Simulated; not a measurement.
# A ladder of settings on bare Al-Cu alloy nanowire along [110] (74 atoms), part 3 of 3

One fixed geometry of bare Al-Cu alloy nanowire along [110] (74 atoms) is solved on a ladder of settings. A setting counts as converged where the r.m.s. difference of forces stays under 1 % of the r.m.s. force.

Kohn-Sham DFT, PBE, PAW (set soft_2), plane waves.

The cell: 37 Cu and 37 Al. The cell is under 6 Å thick along one periodic direction. The host structure and its lattice constant were typed by rule, without a check against the phase diagram. Beside vacuum, support functions can miss their usual error bounds without a warning.

So far. Step 7 (Support functions medium): Forces differ from the reference by 0.71 meV/Å r.m.s., 0.33 % of their size, within a tolerance of 1 %; the energy by -2.0 meV/atom. Step 8 (Γ point alone): Forces differ from the reference by 223 meV/Å r.m.s., 105 % of their size, far over a tolerance of 1 %; the energy by +116 meV/atom. The setting is coarser than the default on purpose.

### 10. What the reference run shows (continued)

Valence density in the cb plane at fractional x = 0.500, with atoms of Al and Cu within 0.2 Å of it. It is the smooth field of the valence electrons, not physical close to the nuclei.

Values in e/Å³, 24 rows by 15 columns, each cell a mean:
```
 0  0  0  0  0  0  0  0  0  0  0  0  0  0  0
 0  0  0  0  0  0  0  0  0  0  0  0  0  0  0
 0  0  0  0  0  0  0  0  0  0  0  0  0  0  0
 0  0  0  0  0  0  0  0  0  0  0  0  0  0  0
 0  0  0  0  0  0  2 16 28  9  1  0  0  0  0
 0  0  0  0  0  0  0  2  2  1  0  0  0  0  0
15 12  2  0  0  0  0  0  0  0  0  0  0  1  3
15 12  2  0  0  0  0  0  0  0  0  0  0  1  3
 0  0  0  0  0  0  0  0  0  0  0  0  0  0  0
 0  0  0  0  0  0  0  0  0  0  0  0  0  0  0
 0  0  0  0  0  0  0  0  0  0  0  0  0  0  0
 0  0  0  0  0  0  2 11 21  7  1  0  0  0  0
 0  0  0  0  0  0  1  6 10  4  1  0  0  0  0
 2  1  0  0  0  0  0  0  0  0  0  0  0  0  1
30 21  4  0  0  0  0  0  0  0  0  0  0  1  6
 1  0  0  0  0  0  0  0  0  0  0  0  0  0  0
 0  0  0  0  0  0  0  0  0  0  0  0  0  0  0
 0  0  0  0  0  0  0  0  0  0  0  0  0  0  0
 0  0  0  0  0  0  1  5  7  2  0  0  0  0  0
 0  0  0  0  0  0  2 12 19  6  1  0  0  0  0
 0  0  0  0  0  0  0  0  0  0  0  0  0  0  0
 0  0  0  0  0  0  0  0  0  0  0  0  0  0  0
 0  0  0  0  0  0  0  0  0  0  0  0  0  0  0
 0  0  0  0  0  0  0  0  0  0  0  0  0  0  0
```
Columns run along c (5.3 Å), rows up along b (26.2 Å). Atoms in or near the plane, at fractional coordinates: Al at (0.03, 0.19), Cu at (0.53, 0.20), Al at (0.04, 0.29), Al at (0.54, 0.30), Cu at (0.04, 0.40), Al at (0.54, 0.40), Al at (0.04, 0.50), Cu at (0.54, 0.50), Al at (0.04, 0.60), Al at (0.54, 0.60), Cu at (0.04, 0.70), Al at (0.55, 0.70), Al at (0.04, 0.80), Cu at (0.54, 0.80).

Forces differ by site in this geometry: Cu atoms with 7 neighbours bear 0.55 eV/Å on average, against 0.31 eV/Å for those with 12. Within 0.4 eV of the Fermi level the largest share is Al p (54 % of the projected weight).

### 11. Distances and neighbours

These statistics describe the geometry on which the runs were made.

Normalised to the volume that the atoms fill. g(r), total and by pair (bins of 0.2 Å):

| r (Å) | total | Al-Al | Al-Cu | Cu-Cu |
| --- | --- | --- | --- | --- |
| 2.50 | 1.28 | 0.00 | 0.46 | 4.21 |
| 2.70 | 8.49 | 8.98 | 9.72 | 5.54 |
| 2.90 | 0.26 | 0.48 | 0.29 | 0.00 |
| 3.10 | 0.00 | 0.00 | 0.00 | 0.00 |
| 3.30 | 0.00 | 0.00 | 0.00 | 0.00 |
| 3.50 | 0.09 | 0.00 | 0.15 | 0.06 |
| 3.70 | 1.29 | 1.08 | 1.31 | 1.49 |
| 3.90 | 0.81 | 0.88 | 0.90 | 0.57 |
| 4.10 | 0.06 | 0.14 | 0.05 | 0.00 |
| 4.30 | 0.07 | 0.00 | 0.02 | 0.24 |
| 4.50 | 1.59 | 0.37 | 1.66 | 2.65 |
| 4.70 | 3.71 | 4.66 | 3.84 | 2.47 |
| 4.90 | 0.18 | 0.42 | 0.15 | 0.00 |
| 5.10 | 0.10 | 0.00 | 0.03 | 0.35 |
| 5.30 | 1.38 | 1.89 | 0.73 | 2.15 |
| 5.50 | 0.56 | 0.86 | 0.55 | 0.26 |
| 5.70 | 0.09 | 0.00 | 0.12 | 0.12 |
| 5.90 | 1.76 | 1.47 | 1.71 | 2.12 |
| 6.10 | 1.01 | 1.27 | 1.09 | 0.56 |
| 6.30 | 0.14 | 0.17 | 0.15 | 0.06 |
| 6.50 | 0.42 | 0.18 | 0.57 | 0.36 |
| 6.70 | 0.31 | 0.43 | 0.28 | 0.23 |
| 6.90 | 0.57 | 0.16 | 0.44 | 1.23 |
| 7.10 | 2.69 | 2.80 | 2.85 | 2.27 |
| 7.30 | 0.49 | 0.77 | 0.52 | 0.16 |
| 7.50 | 0.27 | 0.29 | 0.27 | 0.26 |
| 7.70 | 0.13 | 0.08 | 0.15 | 0.14 |
| 7.90 | 0.83 | 0.50 | 0.84 | 1.14 |

Neighbours by pair of elements; one cutoff, the widest of the pairs' first minima of g(r), serves all pairs of this metal:

| pair A-B | cutoff (Å) | bonds | mean length (Å) | spread (Å) | shortest (Å) | B about A | A about B |
| --- | --- | --- | --- | --- | --- | --- | --- |
| Al-Al | 3.18 | 91 | 2.72 | 0.051 | 2.60 | 4.92 | 4.92 |
| Al-Cu | 3.18 | 196 | 2.68 | 0.053 | 2.56 | 5.30 | 5.30 |
| Cu-Cu | 3.18 | 87 | 2.62 | 0.056 | 2.50 | 4.70 | 4.70 |

How many atoms have how many bonded neighbours:

| element | mean | 7 | 8 | 9 | 12 |
| --- | --- | --- | --- | --- | --- |
| Al | 10.2 | 6 | 3 | 8 | 20 |
| Cu | 10 | 6 | 5 | 8 | 18 |

Bond length by coordination (bonds to H left out):

| element | coordination | atoms | mean bond length (Å) |
| --- | --- | --- | --- |
| Al | 7 | 6 | 2.69 |
| Al | 8 | 3 | 2.70 |
| Al | 9 | 8 | 2.71 |
| Al | 12 | 20 | 2.70 |
| Cu | 7 | 6 | 2.63 |
| Cu | 8 | 5 | 2.64 |
| Cu | 9 | 8 | 2.65 |
| Cu | 12 | 18 | 2.66 |

Counting bonds as in the table, 54 % of Al atoms have 12 and 49 % of Cu atoms have 12 bonded neighbours.

The surroundings of Cu1, which has 7 bonded neighbours where the commonest count for Cu is 12, nearest first, numbered as they follow in the input and with coordinates relative to it.

| atom | x | y | z | distance (Å) | bonds | Fx | Fy | Fz (eV/Å) |
| --- | --- | --- | --- | --- | --- | --- | --- | --- |
| Cu1 | 0.00 | 0.00 | 0.00 | 0.00 | 7 | 0.67 | 0.11 | 0.05 |
| Cu3 | -0.10 | 2.59 | 0.00 | 2.59 | 8 | 0.56 | 0.04 | 0.00 |
| Al17 | 1.87 | 1.20 | 1.34 | 2.60 | 12 | -0.20 | -0.05 | 0.00 |
| Al15 | 1.87 | 1.25 | -1.30 | 2.60 | 12 | -0.30 | -0.61 | 0.02 |
| Cu2 | 0.02 | -0.05 | -2.61 | 2.61 | 7 | 0.61 | 0.09 | -0.08 |
| Al13 | 1.78 | -1.48 | 1.34 | 2.67 | 9 | -0.24 | -0.08 | -0.01 |
| Cu11 | 1.91 | -1.34 | -1.31 | 2.68 | 9 | 0.07 | -0.41 | 0.03 |
| Cu2 | 0.02 | -0.05 | 2.71 | 2.71 | 7 | 0.61 | 0.09 | -0.08 |
| Cu4 | -0.09 | 2.50 | -2.65 | 3.65 | 8 | 0.51 | 0.22 | -0.01 |
| Cu4 | -0.09 | 2.50 | 2.67 | 3.65 | 8 | 0.51 | 0.22 | -0.01 |

The column of bonds counts only the pairs Al-Al within 3.18 Å, Al-Cu within 3.18 Å, Cu-Cu within 3.18 Å; other neighbours, such as metal atoms beside each other in a compound, aren't counted, and periodic images can show an atom twice.

### 12. Outcome

```json
{
  "free energy per atom": "-3581.1774 eV/atom",
  "r.m.s. force component": "0.2131 eV/Å",
  "wall time of the 7 DFT runs": "37 min"
}
```

**Reading.** Tightening the reference moves its forces by 0.25 % with a cutoff of 600 eV and 0.001 % with the preset high at the same cutoff, within the tolerance. No finished run tests a denser k-mesh on its own, so convergence there is open, and in a cell without a clear gap sampling can be the largest error. Of the other numerical variants, support functions high (0.26 %) and support functions medium (0.33 %) stay within 1 % of the reference; Γ point alone (105 %) lies over 1 %. The change to dispersion D4 moves the forces by 57 meV/Å r.m.s. (27 %). Differences between support functions and plane waves include what basis error the plane-wave run still has.

12 levels are partly filled, by over 2 % (on the run's k-points), as in a metal. Forces differ by site in this geometry: Cu atoms with 7 neighbours bear 0.55 eV/Å on average, against 0.31 eV/Å for those with 12. Counting bonds as in the table, 54 % of Al atoms have 12 and 49 % of Cu atoms have 12 bonded neighbours.

**Limits.** The geometry was minimised with a classical potential and isn't relaxed at this level: its force components are 0.21 eV/Å r.m.s.

Measured cost of this study's runs, whether or not they are used above (AlCu, 74 atoms), all on 4 threads of Arm Neoverse V2, shared host:

| run | level | k-mesh | cutoff | runs | wall time |
| --- | --- | --- | --- | --- | --- |
| SCF and DOS | PBE | 1×1×4 | 420 eV | 2 | 5.3 to 5.7 min each |
| SCF and DOS | PBE | 1×1×4 | 600 eV | 1 | 9.1 min |
| SCF and DOS | PBE+D4 | 1×1×4 | 420 eV | 1 | 5.3 min |
| SCF | PBE, high-accuracy support functions | 1×1×4 | 420 eV | 1 | 7.6 min |
| SCF | PBE, medium-accuracy support functions | 1×1×4 | 420 eV | 1 | 2.7 min |
| SCF and DOS (altered settings) | PBE | 1×1×1 | 420 eV | 1 | 67 s |

[Logs are printed without paths, hosts, clocks, repeated set-up lines and the standing remarks that a program may print on its own settings, such as how far it seeks lower states.]

[Hosts, paths, dates, database ids (printed as entryN), source tags and the programs' standing remarks are cut or masked in the printed files.]
